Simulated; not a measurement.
# GaN/AlN: short-period superlattices, part 5 of 6

How do the layer thicknesses change the gap of GaN/AlN? The crystals are GaN wurtzite(0001) and AlN wurtzite(0001), on a common net of side 3.175 Å (-1.4 % and +1.4 % against typed lattice constants near PBE's). Layer spacings come from each crystal relaxed along the normal on that net, and the joins take bond lengths estimated from both crystals. The stacks are then relaxed. The first steps treat the bulk crystals alone. PBEsol has lattice constants of its own, so the true strain differs.

PBEsol DFT, plane waves, PAW files (the session's first sound run).

So far. Step 8 (Minibands and complex bands along the stacking, atomic …): At the listed wavevectors the last open channel is at -0.31 eV and the next at +2.98 eV on the grid, wider than the gap, since narrow bands can fall between grid energies. At +0.88 eV, the grid energy nearest the filling level (the middle of the gap on the SCF mesh), the slowest state at the listed wavevectors decays with κ = 0.187 Å⁻¹, its amplitude falling by e over 5.4 Å.

## (10) Band edges of the superlattice, atomic layers of each crystal 4×8

Another period, with its own band edges.

The input, input.yaml:

```yaml
crystal:
  lattice:
    - [3.175, 0.0, 0.0]
    - [-1.5875, 2.749630657, 0.0]
    - [0.0, 0.0, 15.0326247504]
  atoms:
    - { symbol: "N", position: [0.3333333333, 0.6666666667, -0.0005742941] }
    - { symbol: Ga, position: [0.6666666667, 0.3333333333, 0.0414480592] }
    - { symbol: "N", position: [0.6666666667, 0.3333333333, 0.1721386864] }
    - { symbol: Ga, position: [0.3333333333, 0.6666666667, 0.2137731461] }
    - { symbol: "N", position: [0.3333333333, 0.6666666667, 0.3446969026] }
    - { symbol: Al, position: [0.6666666667, 0.3333333333, 0.3815199275] }
    - { symbol: "N", position: [0.6666666667, 0.3333333333, 0.5079952392] }
    - { symbol: Al, position: [0.3333333333, 0.6666666667, 0.5453622849] }
    - { symbol: "N", position: [0.3333333333, 0.6666666667, 0.6717610514] }
    - { symbol: Al, position: [0.6666666667, 0.3333333333, 0.7091149917] }
    - { symbol: "N", position: [0.6666666667, 0.3333333333, 0.8355197905] }
    - { symbol: Al, position: [0.3333333333, 0.6666666667, 0.8727861589] }
kpoints:
  mp_grid: { grid: [12, 12, 2] }
  band_path: { path: [VBM, CBM], npoints: 24 }
scf:
  occupations: { method: fixed }
  max_iter: 120
hamiltonian:
  xc: pbesol
output:
  eigenvalues: true
  write_potential: true
  write_density: true
  volumetric_format: npy
```

Command:

```sh
dft run input.yaml --threads 4 --pin off --max-ram 10240MiB --backend cpu --events-out ev --progress --plain --runs-dir out
```

Numbers of over 12 decimals in the logs are rounded to 6 here.

The log of the run:

```text
[...]
Crystal: 12 atoms, lattice volume = 131.236 Å³
Basis set: ecut = 420 eV, 2559 PW (Γ)
Bands: 46, of which v1, the nominal top of the filled ones, is band 34 counted from 1 (33 counted from 0)
Symmetry: 6 space group operations
[...]
k-points: 38 of 288 (time reversal used)
[...]
SCF iter   1: F=—  HF=-11869.461801 eV  |F-HF|=—  |Δ(HF+E_count)|=         —  Δρ=1.10e-2  dr2=1.72e-1  ethr=1.77e-3  ⟨swp⟩=4.7  Hψ=6255  notcnv=0  defer=347
[...]
SCF iter   8: F=-11869.412165 eV  HF=-11869.412165 eV  |F-HF|=9.51e-10  |Δ(HF+E_count)|=   1.25e-8  Δρ=2.18e-6  dr2=5.22e-9  ethr=1.47e-10  ⟨swp⟩=2.9  Hψ=3376  notcnv=0
SCF 1 converged in 8 iterations: F = -11869.412165 eV  dr2 = 5.22e-9
[...]
SCF converged after 8 iterations
Free energy (F): -11869.412165 eV
[...]
Internal energy: -11869.412165 eV  (E = F + TS)
E sigma→0 (E₀):  -11869.412165 eV
Fermi energy:    7.959603 eV
[...]
--- Band table (eV; the first three rows and the last of 38) ---
  k-point 0: bands = [... 30 lower, 7.4823, 7.8719, 7.9596, 7.9596, 10.8203, 12.2707, 12.4454, 13.0449, ... 8 higher]
  k-point 1: bands = [... 30 lower, 7.4909, 7.4909, 7.9586, 7.9586, 11.1017, 11.7903, 12.5976, 13.2362, ... 8 higher]
  k-point 2: bands = [... 30 lower, 7.3838, 7.5504, 7.8255, 7.8823, 11.2762, 12.6237, 12.7212, 13.3592, ... 8 higher]
  k-point 37: bands = [... 30 lower, 5.7085, 5.7522, 6.8422, 6.8534, 13.0571, 13.3344, 14.7108, 14.7363, ... 8 higher]
```

It took 17 s on 4 threads of Arm Neoverse V1, shared host; peak memory 0.5 GiB; 65 s of CPU time.

This step gave:

```
free energy         : -11869.4122 eV
gap on the k-mesh   : 2.861 eV
gap on path         : 2.861 eV, by band count; negative where bands overlap
edge places on path : 0, 0 1/A along the path
```

Levels at VBM (eV): -6.53, -5.08, -4.79, -2.29, -1.95, -1.40, -1.40, -1.18, -1.18, -0.99, -0.99, -0.74, -0.74, -0.48, -0.48, -0.09, 0.00, 0.00, 2.86, 4.31, 4.49, 5.09, 5.67, 5.78.

The searched edges give 2.86 eV, as on the mesh.

Between step 7 and this run (12 atoms and atomic layers of each crystal 4×8) the value for the gap on the k-mesh moves from 1.81 eV to 2.86 eV.

## (11) Minibands and complex bands along the stacking, atomic layers of each crystal 4×8

This step: PBEsol DFT, plane waves, PAW files; complex bands by layer matching along the plane's normal.

The whole cell is now the period, so open channels are minibands and Im kz is the decay through the stack.

input.yaml: that of step 10 with these lines changed.

```diff
@@ -20,3 +20,2 @@
   mp_grid: { grid: [12, 12, 2] }
-  band_path: { path: [VBM, CBM], npoints: 24 }
 scf:
@@ -28,4 +27,6 @@
   eigenvalues: true
-  write_potential: true
-  write_density: true
-  volumetric_format: npy
+  transmission:
+    leads: [[0, 0]]
+    kpoints: [[0.0, 0.0], [0.5, 0.0]]
+    e_range: [-1.5, 4.36]
+    de: 0.08
```

The log of the run:

```text
[...]
Crystal: 12 atoms, lattice volume = 131.236 Å³
Basis set: ecut = 420 eV, 2559 PW (Γ)
Bands: 46, of which v1, the nominal top of the filled ones, is band 34 counted from 1 (33 counted from 0)
Symmetry: 6 space group operations
[...]
k-points: 38 of 288 (time reversal used)
[...]
SCF iter   1: F=—  HF=-11869.461801 eV  |F-HF|=—  |Δ(HF+E_count)|=         —  Δρ=1.10e-2  dr2=1.72e-1  ethr=1.77e-3  ⟨swp⟩=4.7  Hψ=6255  notcnv=0  defer=347
[...]
SCF iter   8: F=-11869.412165 eV  HF=-11869.412165 eV  |F-HF|=9.51e-10  |Δ(HF+E_count)|=   1.25e-8  Δρ=2.18e-6  dr2=5.22e-9  ethr=1.47e-10  ⟨swp⟩=2.9  Hψ=3376  notcnv=0
SCF 1 converged in 8 iterations: F = -11869.412165 eV  dr2 = 5.22e-9
[...]
transmission: 21 of 42 steps passed
transmission: 42 of 42 steps passed
SCF converged after 8 iterations
Free energy (F): -11869.412165 eV
[...]
Internal energy: -11869.412165 eV  (E = F + TS)
E sigma→0 (E₀):  -11869.412165 eV
Fermi energy:    7.959603 eV
[...]
--- Band table (eV; the first three rows and the last of 38) ---
  k-point 0: bands = [... 30 lower, 7.4823, 7.8719, 7.9596, 7.9596, 10.8203, 12.2707, 12.4454, 13.0449, ... 8 higher]
  k-point 1: bands = [... 30 lower, 7.4909, 7.4909, 7.9586, 7.9586, 11.1017, 11.7903, 12.5976, 13.2362, ... 8 higher]
  k-point 2: bands = [... 30 lower, 7.3838, 7.5504, 7.8255, 7.8823, 11.2762, 12.6237, 12.7212, 13.3592, ... 8 higher]
  k-point 37: bands = [... 30 lower, 5.7085, 5.7522, 6.8422, 6.8534, 13.0571, 13.3344, 14.7108, 14.7363, ... 8 higher]
--- Transmission ---
  basis      : 85 plane waves across, 21 finite elements along
  points     : 2, as listed
[...]
crystal 0  : N6Ga2Al4, at the sites [0, 0], period 15.0326 Å: whole cells are its period
[...]
channels       : 0.000000e0 a spin
[...]
slowest decay  : 0.2116 /Å at (0.0000, 0.0000)
```

It took 11 s on 4 threads; peak memory 0.5 GiB.

Numbers from this step:

| Item | Value |
| --- | --- |
| decay constant at the filling level, zone centre | 0.2116 Å⁻¹ |
| decay constant at the filling level, slowest listed point | 0.2116 Å⁻¹ |

Lower lead, k parallel (0, 0); values up to 1.199 1/Å, a degenerate pair printed once or twice; energies at which all values exceed this have no row. Im kz of the slowest decaying states against energy, zero at the highest filled level on the SCF mesh:

```
energy (eV)  decay 1 (Å⁻¹)  decay 2 (Å⁻¹)  decay 3 (Å⁻¹)  decay 4 (Å⁻¹)
    -1.5000          0.374              -              -              -
    -1.2600          0.196              -              -              -
    -1.0200          0.104              -              -              -
    -0.7800         0.0339         0.0821              -              -
    -0.4600          0.129              -              -              -
    -0.2200          0.365              -              -              -
     0.0200         0.0777          0.323              -              -
     0.2600          0.133          0.566              -              -
     0.5000          0.165          0.672              -              -
     0.7400          0.186          0.752              -              -
     0.9800          0.201          0.820           1.16              -
     1.2200          0.209          0.885           1.11              -
     1.4600          0.212          0.957           1.07              -
     1.7800          0.207           1.02           1.10              -
     2.0200          0.197          0.979           1.09              -
     2.2600          0.178          0.940           1.03           1.15
     2.5000          0.148          0.901           1.02           1.16
     2.7400         0.0928          0.861           1.02           1.15
     2.9800          0.820           1.02           1.13              -
     3.2200         0.0544          0.778           1.04           1.10
     3.4600         0.0809          0.733           1.06              -
     3.7800         0.0413          0.667           1.05              -
     4.0200          0.611           1.04              -              -
     4.2600          0.545           1.02              -              -
```

Lower lead, k parallel (0.5, 0); values up to 1.199 1/Å, a degenerate pair printed once or twice; energies at which all values exceed this have no row. Im kz of the slowest decaying states against energy, zero at the highest filled level on the SCF mesh:

```
energy (eV)  decay 1 (Å⁻¹)  decay 2 (Å⁻¹)  decay 3 (Å⁻¹)  decay 4 (Å⁻¹)
    -1.5000        0.00477              -              -              -
    -1.2600         0.0392          0.123              -              -
    -1.0200          0.178              -              -              -
    -0.7800          0.227          0.248              -              -
    -0.4600          0.272          0.379           1.16              -
    -0.2200          0.296          0.442           1.13              -
     0.0200          0.315          0.491           1.11              -
     0.2600          0.329          0.530           1.08              -
     0.5000          0.341          0.562           1.05              -
     0.7400          0.349          0.589           1.02              -
     0.9800          0.354          0.611          0.992              -
     1.2200          0.357          0.630          0.963              -
     1.4600          0.358          0.646          0.934              -
     1.7800          0.355          0.663          0.893              -
     2.0200          0.350          0.673          0.863              -
     2.2600          0.343          0.681          0.831              -
     2.5000          0.328          0.339          0.688          0.798
     2.7400          0.311          0.331          0.693          0.765
     2.9800          0.293          0.318          0.697          0.730
     3.2200          0.270          0.301          0.693          0.699
     3.4600          0.242          0.280          0.654          0.700
     3.7800          0.190          0.243          0.597          0.700
     4.0200          0.128          0.204          0.550          0.698
     4.2600          0.148          0.496          0.696              -
```

At the listed wavevectors the last open channel is at -0.14 eV and the next at +2.90 eV on the grid. At +1.46 eV, the grid energy nearest the filling level (the middle of the gap on the SCF mesh), the slowest state at the listed wavevectors decays with κ = 0.212 Å⁻¹, its amplitude falling by e over 4.7 Å.

## (12) Relaxation, stack GaN 4 / AlN 16, atomic layers of each crystal 4×16

This step: PBEsol DFT, plane waves, PAW files.

System of this step: GaN (4) / AlN (16). The cell holds 20 atoms: 10 N, 2 Ga and 8 Al. Cell: a = 3.175 Å, b = 3.175 Å, c = 24.874 Å, α = 90.0°, β = 90.0°, γ = 120.0°. Regions: 0: GaN, 4 atoms (2 N and 2 Ga); 1: AlN, 16 atoms (8 N and 8 Al). The structure's axis is c.

The stack is relaxed at a fixed cell, since the spacings at the joins were only estimated. The total length stays as laid.

The input, input.yaml:

```yaml
crystal:
  lattice:
    - [3.175, 0.0, 0.0]
    - [-1.5875, 2.749630657, 0.0]
    - [0.0, 0.0, 24.8740379274]
  atoms:
    - { symbol: "N", position: [0.3333333333, 0.6666666667, 0.0] }
    - { symbol: Ga, position: [0.6666666667, 0.3333333333, 0.0258754475] }
    - { symbol: "N", position: [0.6666666667, 0.3333333333, 0.1043499971] }
    - { symbol: Ga, position: [0.3333333333, 0.6666666667, 0.1302254447] }
    - { symbol: "N", position: [0.3333333333, 0.6666666667, 0.2080409216] }
    - { symbol: Al, position: [0.6666666667, 0.3333333333, 0.2301990437] }
    - { symbol: "N", position: [0.6666666667, 0.3333333333, 0.3069534223] }
    - { symbol: Al, position: [0.3333333333, 0.6666666667, 0.3291115444] }
    - { symbol: "N", position: [0.3333333333, 0.6666666667, 0.4058659231] }
    - { symbol: Al, position: [0.6666666667, 0.3333333333, 0.4280240451] }
    - { symbol: "N", position: [0.6666666667, 0.3333333333, 0.5047784238] }
    - { symbol: Al, position: [0.3333333333, 0.6666666667, 0.5269365458] }
    - { symbol: "N", position: [0.3333333333, 0.6666666667, 0.6036909245] }
    - { symbol: Al, position: [0.6666666667, 0.3333333333, 0.6258490465] }
    - { symbol: "N", position: [0.6666666667, 0.3333333333, 0.7026034252] }
    - { symbol: Al, position: [0.3333333333, 0.6666666667, 0.7247615472] }
    - { symbol: "N", position: [0.3333333333, 0.6666666667, 0.8015159259] }
    - { symbol: Al, position: [0.6666666667, 0.3333333333, 0.8236740479] }
    - { symbol: "N", position: [0.6666666667, 0.3333333333, 0.9004284266] }
    - { symbol: Al, position: [0.3333333333, 0.6666666667, 0.9225865486] }
kpoints:
  mp_grid: { grid: [12, 12, 2] }
scf:
  occupations: { method: fixed }
  max_iter: 120
hamiltonian:
  xc: pbesol
output:
  eigenvalues: false
  forces: true
relax:
  f_tol: 0.02
  max_steps: 40
```

The log of the run:

```text
[...]
Crystal: 20 atoms, lattice volume = 217.152 Å³
Basis set: ecut = 420 eV, 4259 PW (Γ), exchange–correlation on 48×48×360 points (8 copies of the dense FFT grid, shifted against one another)
Bands: 70, of which v1, the nominal top of the filled ones, is band 50 counted from 1 (49 counted from 0)
Symmetry: 6 space group operations
[...]
k-points: 38 of 288 (time reversal used)
[...]
- { symbol: N, position: [0.333333, 0.666667, 0.603751] }
    - { symbol: Al, position: [0.666667, 0.333333, 0.626152] }
    - { symbol: N, position: [0.666667, 0.333333, 0.702687] }
    - { symbol: Al, position: [0.333333, 0.666667, 0.725087] }
    - { symbol: N, position: [0.333333, 0.666667, 0.801619] }
    - { symbol: Al, position: [0.666667, 0.333333, 0.824022] }
    - { symbol: N, position: [0.666667, 0.333333, 0.900554] }
    - { symbol: Al, position: [0.333333, 0.666667, 0.922899] }
[...]
[key lines of the parts left out:]
SCF converged after 4 iterations
Free energy (F): -15493.156626 eV
Fermi energy:    7.652467 eV
```

Run time: 33 s. Hardware: 4 threads; peak memory 0.84 GiB.

Step by step:

```
step  energy less that of the first step (eV)  largest force component (eV/Å)
   1                                   0.0000                          0.7146
   2                                  -0.0151                          0.2990
   3                                  -0.0192                          0.0134
   4                                  -0.0192                          0.0134
```

Forces are held to the 6 operations that the run works with; a distortion that breaks them can't arise in this run.

The atoms that moved most (Å):

```
atom     dx     dy      dz  length
 Ga4  0.000  0.000  -0.030   0.030
 Ga2  0.000  0.000  -0.026   0.026
  N1  0.000  0.000  -0.010   0.010
Al18  0.000  0.000   0.009   0.009
  N3  0.000  0.000  -0.009   0.009
Al16  0.000  0.000   0.008   0.008
Al20  0.000  0.000   0.008   0.008
Al14  0.000  0.000   0.008   0.008
```

The relaxed structure:

```cif
data_structure
_symmetry_space_group_name_H-M 'P 1'
_symmetry_Int_Tables_number 1
_cell_length_a 3.1750
_cell_length_b 3.1750
_cell_length_c 24.8740
_cell_angle_alpha 90.000
_cell_angle_beta 90.000
_cell_angle_gamma 120.000
_cell_volume 217.15
loop_
_atom_site_label
_atom_site_type_symbol
_atom_site_fract_x
_atom_site_fract_y
_atom_site_fract_z
_atom_site_occupancy
N1 N 0.33333 0.66667 0.99959 1
Ga2 Ga 0.66667 0.33333 0.02485 1
N3 N 0.66667 0.33333 0.10400 1
Ga4 Ga 0.33333 0.66667 0.12903 1
N5 N 0.33333 0.66667 0.20831 1
Al6 Al 0.66667 0.33333 0.23039 1
N7 N 0.66667 0.33333 0.30696 1
Al8 Al 0.33333 0.66667 0.32936 1
N9 N 0.33333 0.66667 0.40589 1
Al10 Al 0.66667 0.33333 0.42828 1
N11 N 0.66667 0.33333 0.50482 1
Al12 Al 0.33333 0.66667 0.52722 1
N13 N 0.33333 0.66667 0.60375 1
Al14 Al 0.66667 0.33333 0.62615 1
N15 N 0.66667 0.33333 0.70269 1
Al16 Al 0.33333 0.66667 0.72509 1
N17 N 0.33333 0.66667 0.80162 1
Al18 Al 0.66667 0.33333 0.82402 1
N19 N 0.66667 0.33333 0.90055 1
Al20 Al 0.33333 0.66667 0.92290 1
```

The largest force component on a free atom ends at 0.013 eV/Å.

## (13) Band edges of the superlattice, atomic layers of each crystal 4×16

Another period, with its own band edges.

The input, input.yaml:

```yaml
crystal:
  lattice:
    - [3.175, 0.0, 0.0]
    - [-1.5875, 2.749630657, 0.0]
    - [0.0, 0.0, 24.8740379274]
  atoms:
    - { symbol: "N", position: [0.3333333333, 0.6666666667, -0.0004056857] }
    - { symbol: Ga, position: [0.6666666667, 0.3333333333, 0.0248483732] }
    - { symbol: "N", position: [0.6666666667, 0.3333333333, 0.1040025261] }
    - { symbol: Ga, position: [0.3333333333, 0.6666666667, 0.1290260006] }
    - { symbol: "N", position: [0.3333333333, 0.6666666667, 0.2083062275] }
    - { symbol: Al, position: [0.6666666667, 0.3333333333, 0.2303903604] }
    - { symbol: "N", position: [0.6666666667, 0.3333333333, 0.3069602147] }
    - { symbol: Al, position: [0.3333333333, 0.6666666667, 0.3293619507] }
    - { symbol: "N", position: [0.3333333333, 0.6666666667, 0.4058913156] }
    - { symbol: Al, position: [0.6666666667, 0.3333333333, 0.4282840285] }
    - { symbol: "N", position: [0.6666666667, 0.3333333333, 0.5048172329] }
    - { symbol: Al, position: [0.3333333333, 0.6666666667, 0.5272164891] }
    - { symbol: "N", position: [0.3333333333, 0.6666666667, 0.6037512288] }
    - { symbol: Al, position: [0.6666666667, 0.3333333333, 0.6261523482] }
    - { symbol: "N", position: [0.6666666667, 0.3333333333, 0.7026870345] }
    - { symbol: Al, position: [0.3333333333, 0.6666666667, 0.7250869968] }
    - { symbol: "N", position: [0.3333333333, 0.6666666667, 0.8016187392] }
    - { symbol: Al, position: [0.6666666667, 0.3333333333, 0.8240216302] }
    - { symbol: "N", position: [0.6666666667, 0.3333333333, 0.9005542292] }
    - { symbol: Al, position: [0.3333333333, 0.6666666667, 0.9228994108] }
kpoints:
  mp_grid: { grid: [12, 12, 2] }
  band_path: { path: [VBM, CBM], npoints: 24 }
scf:
  occupations: { method: fixed }
  max_iter: 120
hamiltonian:
  xc: pbesol
output:
  eigenvalues: true
  write_potential: true
  write_density: true
  volumetric_format: npy
```

The log of the run:

```text
[...]
Crystal: 20 atoms, lattice volume = 217.152 Å³
Basis set: ecut = 420 eV, 4259 PW (Γ)
Bands: 70, of which v1, the nominal top of the filled ones, is band 50 counted from 1 (49 counted from 0)
Symmetry: 6 space group operations
[...]
k-points: 38 of 288 (time reversal used)
[...]
--- Band table (eV; the first three rows and the last of 38) ---
  k-point 0: bands = [... 46 lower, 7.1735, 7.5225, 7.6524, 7.6524, 10.5880, 11.5064, 11.6610, 12.2425, ... 16 higher]
  k-point 1: bands = [... 46 lower, 7.1739, 7.3592, 7.6525, 7.6525, 10.6320, 11.2955, 11.9858, 12.1151, ... 16 higher]
  k-point 2: bands = [... 46 lower, 7.0906, 7.3192, 7.4922, 7.5742, 11.0144, 11.8489, 11.9995, 12.6072, ... 16 higher]
  k-point 37: bands = [... 46 lower, 6.0813, 6.1134, 6.5856, 6.5981, 12.4591, 12.6640, 13.4877, 13.6379, ... 16 higher]
[key lines of the parts left out:]
SCF converged after 8 iterations
Free energy (F): -15493.156604 eV
Fermi energy:    7.652477 eV
```

Wall time 66 s (4 threads); peak memory 0.84 GiB.

Electronic bands along the path, in eV, zero at the Fermi level (highest filled level under fixed occupations); v1 is the highest filled band, c1 the lowest empty one:

```
  point     v4     v3    v2    v1    c1    c2    c3    c4
    VBM  -0.48  -0.29  0.00  0.00  2.98  3.64  4.33  4.46
halfway  -0.48  -0.19  0.00  0.00  2.96  3.72  4.17  4.55
    CBM  -0.48  -0.13  0.00  0.00  2.94  3.85  4.01  4.59
```

The searched edges give 2.94 eV, as on the mesh.

For the gap on the k-mesh, step 7 gave 1.81 eV; this run, with 20 atoms and atomic layers of each crystal 4×16, gives 2.94 eV.

(Part 5 of 6 ends here.)

[Logs are printed without paths, hosts, clocks, repeated set-up lines and the standing remarks that a program may print on its own settings, such as how far it seeks lower states.]

[Hosts, paths, dates, database ids (printed as entryN), source tags and the programs' standing remarks are cut or masked in the printed files.]
